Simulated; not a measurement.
# Se on W(110): change of the work function, part 2 of 4

Wanted: Δφ(θ) for Se/W(110), starting from the hollow site.

Plane-wave DFT, PBE, built-in PAW.

So far, work function, upper face (eV): step 2 (the clean slab) 4.84.

### Step 3. The covered slab, k-mesh 4×4×1, coverage 0.111 ML

System of this step: W36Se (Se/W(110)). The cell holds 37 atoms: 36 W and 1 Se. Its edges and angles: a = 8.210 Å, b = 8.210 Å, c = 27.174 Å, α = 90.0°, β = 90.0°, γ = 70.5°. Vacuum lies along c.

The clean slab as it ended is repeated in the plane and the adsorbate is set on one face; the cell's size fixes the coverage, and the k-mesh shrinks with it to keep the sampling density about even. Adsorbate and upper layers relax, since the dipole depends on the height.

The input, input.yaml:

```yaml
crystal:
  lattice:
    - [6.7033722855, -4.74, 0.0]
    - [6.7033722855, 4.74, 0.0]
    - [0.0, 0.0, 27.1744474805]
  atoms:
    - { symbol: W, position: [0.0, 0.0, 0.3311934863] }
    - { symbol: W, position: [0.1666666667, 0.1666666667, 0.4134199025] }
    - { symbol: W, position: [0.0, 0.0, 0.4970401957] }
    - { symbol: W, position: [0.1666666667, 0.1666666667, 0.5777104242] }
    - { symbol: W, position: [0.0, 0.3333333333, 0.3311934863] }
    - { symbol: W, position: [0.1666666667, 0.5, 0.4134199025] }
    - { symbol: W, position: [0.0, 0.3333333333, 0.4970401957] }
    - { symbol: W, position: [0.1666666667, 0.5, 0.5777104242] }
    - { symbol: W, position: [0.0, 0.6666666667, 0.3311934863] }
    - { symbol: W, position: [0.1666666667, 0.8333333333, 0.4134199025] }
    - { symbol: W, position: [0.0, 0.6666666667, 0.4970401957] }
    - { symbol: W, position: [0.1666666667, 0.8333333333, 0.5777104242] }
    - { symbol: W, position: [0.3333333333, 0.0, 0.3311934863] }
    - { symbol: W, position: [0.5, 0.1666666667, 0.4134199025] }
    - { symbol: W, position: [0.3333333333, 0.0, 0.4970401957] }
    - { symbol: W, position: [0.5, 0.1666666667, 0.5777104242] }
    - { symbol: W, position: [0.3333333333, 0.3333333333, 0.3311934863] }
    - { symbol: W, position: [0.5, 0.5, 0.4134199025] }
    - { symbol: W, position: [0.3333333333, 0.3333333333, 0.4970401957] }
    - { symbol: W, position: [0.5, 0.5, 0.5777104242] }
    - { symbol: W, position: [0.3333333333, 0.6666666667, 0.3311934863] }
    - { symbol: W, position: [0.5, 0.8333333333, 0.4134199025] }
    - { symbol: W, position: [0.3333333333, 0.6666666667, 0.4970401957] }
    - { symbol: W, position: [0.5, 0.8333333333, 0.5777104242] }
    - { symbol: W, position: [0.6666666667, 0.0, 0.3311934863] }
    - { symbol: W, position: [0.8333333333, 0.1666666667, 0.4134199025] }
    - { symbol: W, position: [0.6666666667, 0.0, 0.4970401957] }
    - { symbol: W, position: [0.8333333333, 0.1666666667, 0.5777104242] }
    - { symbol: W, position: [0.6666666667, 0.3333333333, 0.3311934863] }
    - { symbol: W, position: [0.8333333333, 0.5, 0.4134199025] }
    - { symbol: W, position: [0.6666666667, 0.3333333333, 0.4970401957] }
    - { symbol: W, position: [0.8333333333, 0.5, 0.5777104242] }
    - { symbol: W, position: [0.6666666667, 0.6666666667, 0.3311934863] }
    - { symbol: W, position: [0.8333333333, 0.8333333333, 0.4134199025] }
    - { symbol: W, position: [0.6666666667, 0.6666666667, 0.4970401957] }
    - { symbol: W, position: [0.8333333333, 0.8333333333, 0.5777104242] }
    - { symbol: Se, position: [0.28, 0.28, 0.6688065137] }
kpoints:
  mp_grid: { grid: [4, 4, 1] }
hamiltonian:
  xc: pbe
scf:
  occupations: { method: fermi_dirac, width: 0.1 }
  convergence: { dr2_threshold: 1.0e-08 }
efield:
  axis: 3
  dipole_correction: true
  ramp_position: 0.97
  ramp_width: 0.06
relax:
  f_tol: 0.02
  max_steps: 60
  constraints:
    - { sites: [0, 1, 4, 5, 8, 9, 12, 13, 16, 17, 20, 21, 24, 25, 28, 29, 32, 33] }
output:
  write_potential: true
  write_density: true
  volumetric_format: npy
```

Launch:

```sh
dft run input.yaml --threads 4 --pin off --max-ram 16384MiB --backend cpu --events-out ev --progress --plain --runs-dir out
```

Numbers of over 12 decimals in the logs are rounded to 6 here.

Output:

```text
[...]
Crystal: 37 atoms, lattice volume = 1726.881 Å³
Basis set: ecut = 420 eV, 33771 PW (Γ), exchange–correlation on 120×120×384 points (8 copies of the dense FFT grid, shifted against one another)
Bands: 312, of which v1, the nominal top of the filled ones, is band 260 counted from 1 (259 counted from 0)
Symmetry: 2 space group operations
[...]
k-points: 7 of 16 (time reversal used)
[...]
SCF iter   1: F=—  HF=-379299.760620 eV  |F-HF|=—  |Δ(HF+E_count)|=         —  Δρ=9.39e-3  dr2=1.79e1  ethr=1.77e-3  p=-0.018 e·Å  D=-1.91e-3 V/Å  ΔV_dip=0.05 eV  dr2_dipole=2.58e-4  V_vac-E_F(+/−)=5.10/5.04 eV  ⟨swp⟩=10.7  Hψ=11592  notcnv=0
[...]
SCF iter  11: F=-379298.931465 eV  HF=-379298.931465 eV  |F-HF|=8.44e-9  |Δ(HF+E_count)|=   1.23e-8  Δρ=2.00e-7  dr2=1.40e-9  ethr=1.92e-12  p=-0.067 e·Å  D=-6.98e-3 V/Å  ΔV_dip=0.19 eV  dr2_dipole=6.05e-12  V_vac-E_F(+/−)=5.09/4.90 eV  ⟨swp⟩=10.9  Hψ=14266  notcnv=0
SCF 1 converged in 11 iterations: F = -379298.931465 eV  dr2 = 1.40e-9
[...]
relax step   1: F+E_penalty+E_count = -379298.93146507 eV  Δ(F+E_penalty+E_count) = +0.000e0 eV  max|allowed force component| = 3.309e0 eV/Å  Δτ_max = 0.0000 Å  (11 SCF iters, accepted)
[...]
SCF iter  10: F=-379299.723541 eV  HF=-379299.723541 eV  |F-HF|=5.24e-9  |Δ(HF+E_count)|=   1.57e-8  Δρ=1.79e-7  dr2=1.12e-9  ethr=1.92e-12  p=-0.012 e·Å  D=-1.27e-3 V/Å  ΔV_dip=0.03 eV  dr2_dipole=7.82e-13  V_vac-E_F(+/−)=4.93/4.90 eV  ⟨swp⟩=10.9  Hψ=14574  notcnv=0
SCF 2 converged in 10 iterations: F = -379299.723541 eV  dr2 = 1.12e-9
relax step   2: F+E_penalty+E_count = -379299.72354095 eV  Δ(F+E_penalty+E_count) = -7.921e-1 eV  max|allowed force component| = 2.351e0 eV/Å  Δτ_max = 0.1949 Å  (10 SCF iters, accepted)
SCF iter   1: F=—  HF=-379300.064918 eV  |F-HF|=—  |Δ(HF+E_count)|=         —  Δρ=1.93e-3  dr2=1.23e-1  ethr=4.14e-4  p=-0.012 e·Å  D=-1.27e-3 V/Å  ΔV_dip=0.03 eV  dr2_dipole=1.69e-5  V_vac-E_F(+/−)=4.93/4.90 eV  ⟨swp⟩=5.9  Hψ=4910  notcnv=0
[...]
SCF iter   9: F=-379300.045621 eV  HF=-379300.045621 eV  |F-HF|=9.84e-9  |Δ(HF+E_count)|=   2.12e-8  Δρ=2.80e-7  dr2=3.92e-9  ethr=1.92e-12  p=0.025 e·Å  D=2.65e-3 V/Å  ΔV_dip=-0.07 eV  dr2_dipole=2.71e-10  V_vac-E_F(+/−)=4.83/4.90 eV  ⟨swp⟩=11.3  Hψ=16001  notcnv=0
SCF 3 converged in 9 iterations: F = -379300.045621 eV  dr2 = 3.92e-9
relax step   3: F+E_penalty+E_count = -379300.04562133 eV  Δ(F+E_penalty+E_count) = -3.221e-1 eV  max|allowed force component| = 4.605e-1 eV/Å  Δτ_max = 0.1950 Å  (9 SCF iters, accepted)
[...]
relax step   4: F+E_penalty+E_count = -379300.14997715 eV  Δ(F+E_penalty+E_count) = -1.044e-1 eV  max|allowed force component| = 3.702e-1 eV/Å  Δτ_max = 0.1949 Å  (9 SCF iters, accepted)
[...]
relax step   5: F+E_penalty+E_count = -379300.20343047 eV  Δ(F+E_penalty+E_count) = -5.345e-2 eV  max|allowed force component| = 2.373e-1 eV/Å  Δτ_max = 0.2000 Å  (10 SCF iters, accepted)
[...]
relax step   6: F+E_penalty+E_count = -379300.23547572 eV  Δ(F+E_penalty+E_count) = -3.205e-2 eV  max|allowed force component| = 6.738e-2 eV/Å  Δτ_max = 0.2000 Å  (9 SCF iters, accepted)
SCF iter   1: F=—  HF=-379300.241234 eV  |F-HF|=—  |Δ(HF+E_count)|=         —  Δρ=8.26e-4  dr2=2.51e-2  ethr=5.33e-5  p=0.062 e·Å  D=6.52e-3 V/Å  ΔV_dip=-0.18 eV  dr2_dipole=7.55e-4  V_vac-E_F(+/−)=4.72/4.90 eV  ⟨swp⟩=3.9  Hψ=5695  notcnv=0
[...]
SCF iter   8: F=-379300.240616 eV  HF=-379300.240616 eV  |F-HF|=1.24e-8  |Δ(HF+E_count)|=   1.20e-7  Δρ=3.52e-7  dr2=4.05e-9  ethr=1.92e-12  p=0.064 e·Å  D=6.68e-3 V/Å  ΔV_dip=-0.18 eV  dr2_dipole=3.57e-10  V_vac-E_F(+/−)=4.72/4.90 eV  ⟨swp⟩=9.1  Hψ=17533  notcnv=0
SCF 7 converged in 8 iterations: F = -379300.240616 eV  dr2 = 4.05e-9
relax step   7: F+E_penalty+E_count = -379300.24061588 eV  Δ(F+E_penalty+E_count) = -5.140e-3 eV  max|allowed force component| = 1.368e-2 eV/Å  Δτ_max = 0.1063 Å  (8 SCF iters, accepted)
NSCF: frozen V_eff on 7 k-points
[...]
SCF converged after 8 iterations
Free energy (F): -379300.240616 eV
[...]
Internal energy: -379299.403470 eV  (E = F + TS)
E sigma→0 (E₀):  -379299.822043 eV
Entropy (-TS):   -0.837146 eV (-22.626 meV/atom)
Fermi energy:    4.510591 eV
Dipole field:    D = 0.006672 V/Å  (p = 0.063669 e·Å, saw-weighted, corrected)
Work function:   Φ+ = 4.7189 eV   Φ− = 4.9002 eV
[...]
--- Forces (eV/Å), atoms counted from 1 ---
  atom   1  W     -0.02332704     0.00000000     0.40218914
  atom   2  W      0.02902210     0.00000000    -0.27043346
  atom   3  W     -0.00174177     0.00000000     0.00282670
  atom   4  W      0.00081434     0.00000000     0.00226457
  atom   5  W      0.01226595    -0.02587637     0.34975268
  atom   6  W      0.00146559    -0.04790550    -0.32885054
  atom   7  W     -0.00169517     0.00149287     0.00473464
  atom   8  W     -0.00250855    -0.00634390     0.00589676
  atom   9  W     -0.00015882    -0.02959520     0.35159290
  atom  10  W      0.11439762    -0.00702992    -0.41683946
  atom  11  W      0.00544274    -0.00101835     0.00568951
  atom  12  W     -0.00535829     0.00398778    -0.00277445
  atom  13  W      0.01226595     0.02587637     0.34975268
  atom  14  W      0.00146559     0.04790550    -0.32885054
  atom  15  W     -0.00169517    -0.00149287     0.00473464
  atom  16  W     -0.00250855     0.00634390     0.00589676
  atom  17  W     -0.00028096     0.00000000     0.36115329
  atom  18  W     -0.02789661     0.00000000    -0.26295259
  atom  19  W      0.00412786     0.00000000    -0.00398106
  atom  20  W      0.00136002     0.00000000    -0.00266601
  atom  21  W     -0.01205411    -0.02649360     0.34993953
  atom  22  W     -0.11604049     0.00437552    -0.41584717
  atom  23  W      0.00776473    -0.00533202    -0.00583042
  atom  24  W      0.00062109    -0.00760618     0.00273995
  atom  25  W     -0.00015882     0.02959520     0.35159290
  atom  26  W      0.11439762     0.00702992    -0.41683946
  atom  27  W      0.00544274     0.00101835     0.00568951
  atom  28  W     -0.00535829    -0.00398778    -0.00277445
  atom  29  W     -0.01205411     0.02649360     0.34993953
  atom  30  W     -0.11604049    -0.00437552    -0.41584717
  atom  31  W      0.00776473     0.00533202    -0.00583042
  atom  32  W      0.00062109     0.00760618     0.00273995
  atom  33  W      0.02384550     0.00000000     0.40259048
  atom  34  W     -0.00141623     0.00000000    -0.41470072
  atom  35  W     -0.00771852     0.00000000    -0.00864575
  atom  36  W     -0.01367898     0.00000000     0.00302118
  atom  37  Se     0.00859746     0.00000000    -0.01106536
  max |Σ_I F_I| component: 8.30e-6 eV/Å
--- Band table (eV; the first three rows and the last of 7) ---
  k-point 0: bands = [... 256 lower, 4.1593, 4.3013, 4.3068, 4.3489, 4.9829, 5.0145, 5.0234, 5.1039, ... 48 higher]
  k-point 1: bands = [... 256 lower, 4.3919, 4.4581, 4.5409, 4.5499, 4.6343, 4.6459, 4.7494, 4.8631, ... 48 higher]
  k-point 2: bands = [... 256 lower, 4.4463, 4.5027, 4.5564, 4.5920, 4.6158, 4.6952, 4.7473, 4.8336, ... 48 higher]
  k-point 6: bands = [... 256 lower, 3.8211, 4.0302, 4.0688, 4.2930, 4.2997, 4.3259, 4.4526, 4.5351, ... 48 higher]
--- Relaxed structure (7 steps of the walk, 7 accepted, 0 SCFs on fresh bases) ---
  F+E_penalty+E_count = -379300.24061588 eV   max|allowed force component| = 1.368e-2 eV/Å
  atoms:
    - { symbol: W, position: [0.0, 0.0, 0.331193] }
    - { symbol: W, position: [0.1666666667, 0.1666666667, 0.413420] }
    - { symbol: W, position: [0.00151824, 0.00151824, 0.497065] }
    - { symbol: W, position: [0.167894, 0.167894, 0.580093] }
    - { symbol: W, position: [-2.7755575615628914e-17, 0.333333, 0.331193] }
    - { symbol: W, position: [0.166667, 0.5, 0.413420] }
    - { symbol: W, position: [0.00053329, 0.334384, 0.497400] }
    - { symbol: W, position: [0.157746, 0.509112, 0.577815] }
    - { symbol: W, position: [0.0, 0.6666666667, 0.331193] }
    - { symbol: W, position: [0.166667, 0.8333333333, 0.413420] }
    - { symbol: W, position: [-0.00190132, 0.668578, 0.495738] }
    - { symbol: W, position: [0.167669, 0.836852, 0.577367] }
    - { symbol: W, position: [0.333333, -2.7755575615628914e-17, 0.331193] }
    - { symbol: W, position: [0.5, 0.166667, 0.413420] }
    - { symbol: W, position: [0.334384, 0.00053329, 0.497400] }
    - { symbol: W, position: [0.509112, 0.157746, 0.577815] }
    - { symbol: W, position: [0.3333333333, 0.3333333333, 0.331193] }
    - { symbol: W, position: [0.5, 0.5, 0.413420] }
    - { symbol: W, position: [0.333318, 0.333318, 0.497286] }
    - { symbol: W, position: [0.498841, 0.498841, 0.580109] }
    - { symbol: W, position: [0.333333, 0.6666666667, 0.331193] }
    - { symbol: W, position: [0.500000, 0.833333, 0.413420] }
    - { symbol: W, position: [0.332262, 0.666152, 0.497437] }
    - { symbol: W, position: [0.499119, 0.829963, 0.577334] }
    - { symbol: W, position: [0.6666666667, 0.0, 0.331193] }
    - { symbol: W, position: [0.8333333333, 0.166667, 0.413420] }
    - { symbol: W, position: [0.668578, -0.00190132, 0.495738] }
    - { symbol: W, position: [0.836852, 0.167669, 0.577367] }
    - { symbol: W, position: [0.6666666667, 0.333333, 0.331193] }
    - { symbol: W, position: [0.833333, 0.500000, 0.413420] }
    - { symbol: W, position: [0.666152, 0.332262, 0.497437] }
    - { symbol: W, position: [0.829963, 0.499119, 0.577334] }
    - { symbol: W, position: [0.6666666667, 0.6666666667, 0.331193] }
    - { symbol: W, position: [0.8333333333, 0.8333333333, 0.413420] }
    - { symbol: W, position: [0.665197, 0.665197, 0.497104] }
    - { symbol: W, position: [0.833501, 0.833501, 0.576187] }
    - { symbol: Se, position: [0.332192, 0.332192, 0.648535] }
```

Elapsed: 24 min, on 4 threads of Arm Neoverse V1, shared host; peak memory 9.8 GiB.

The steps of the relaxation:

```tsv
step	energy less that of the first step (eV)	largest force component (eV/Å)
1	0.0000	3.3090
2	-0.7921	2.3507
3	-1.1142	0.4605
4	-1.2185	0.3702
5	-1.2720	0.2373
6	-1.3040	0.0674
7	-1.3092	0.0137
```

The run keeps the 2 symmetry operations that it works with, so distortions that break them were not tested.

The atoms that moved most (Å):

```tsv
atom	dx	dy	dz	length
Se37	0.700	0.000	-0.551	0.891
W8	0.001	0.085	0.003	0.086
W16	0.001	-0.085	0.003	0.086
W20	-0.016	0.000	0.065	0.067
W4	0.016	0.000	0.065	0.067
W36	0.002	0.000	-0.041	0.041
W11	0.000	0.018	-0.035	0.040
W27	0.000	-0.018	-0.035	0.040
```

The relaxed structure:

```
W Se
1.0
     6.70337   -4.74000    0.00000
     6.70337    4.74000    0.00000
     0.00000    0.00000   27.17445
W Se
36 1
Direct
  0.00000 0.00000 0.33119
  0.16667 0.16667 0.41342
  0.00152 0.00152 0.49707
  0.16789 0.16789 0.58009
  0.00000 0.33333 0.33119
  0.16667 0.50000 0.41342
  0.00053 0.33438 0.49740
  0.15775 0.50911 0.57781
  0.00000 0.66667 0.33119
  0.16667 0.83333 0.41342
  0.99810 0.66858 0.49574
  0.16767 0.83685 0.57737
  0.33333 0.00000 0.33119
  0.50000 0.16667 0.41342
  0.33438 0.00053 0.49740
  0.50911 0.15775 0.57781
  0.33333 0.33333 0.33119
  0.50000 0.50000 0.41342
  0.33332 0.33332 0.49729
  0.49884 0.49884 0.58011
  0.33333 0.66667 0.33119
  0.50000 0.83333 0.41342
  0.33226 0.66615 0.49744
  0.49912 0.82996 0.57733
  0.66667 0.00000 0.33119
  0.83333 0.16667 0.41342
  0.66858 0.99810 0.49574
  0.83685 0.16767 0.57737
  0.66667 0.33333 0.33119
  0.83333 0.50000 0.41342
  0.66615 0.33226 0.49744
  0.82996 0.49912 0.57733
  0.66667 0.66667 0.33119
  0.83333 0.83333 0.41342
  0.66520 0.66520 0.49710
  0.83350 0.83350 0.57619
  0.33219 0.33219 0.64854
```

This step gave:

* energy at zero smearing: -379299.8220 eV
* work function, upper face: 4.719 eV
* work function, lower face: 4.900 eV
* dipole along the normal: 0.06367 e·Å
* step between the vacuum levels: -0.1813 eV

Running mean over 2.234 Å of the planar mean; the ramp of the sawtooth is left out. Electron's electrostatic potential energy less the Fermi level against z:

```tsv
z (Å)	electron's electrostatic potential energy less the Fermi level (eV)
3.5	4.90
4.0	4.90
4.5	4.90
5.0	4.89
5.5	4.86
6.0	4.75
6.5	4.41
7.0	3.27
7.5	-0.114
8.0	-5.75
8.5	-10.5
9.0	-12.2
9.5	-12.5
10.0	-12.6
10.5	-12.7
11.0	-12.7
11.5	-12.7
12.0	-12.5
12.5	-12.4
13.0	-12.6
13.5	-12.7
14.0	-12.9
14.5	-13.0
15.0	-12.8
15.5	-12.5
16.0	-11.8
16.5	-8.50
17.0	-3.14
17.5	1.21
18.0	3.08
18.5	3.85
19.0	4.29
19.5	4.58
20.0	4.69
20.5	4.71
21.0	4.72
21.5	4.72
22.0	4.72
22.5	4.72
23.0	4.72
23.5	4.72
24.0	4.72
```

The relaxation took 7 steps and lowered the energy by 1.3 eV; the largest force on the free atoms ends at 0.014 eV/Å.

The covered face has 4.72 eV, -0.13 eV against the clean one; the bare back face has moved by +0.00 eV, a measure of how thin the slab is.

(Continued in part 3 of 4.)

[Logs are printed without paths, hosts, clocks, repeated set-up lines and the standing remarks that a program may print on its own settings, such as how far it seeks lower states.]

[Hosts, paths, dates, database ids (printed as entryN), source tags and the programs' standing remarks are cut or masked in the printed files.]

[Maps of the electrostatic potential energy from the program leave out the sawtooth potential of an applied field or a dipole correction, so their vacuum need not be flat; planar profiles and work functions include it.]
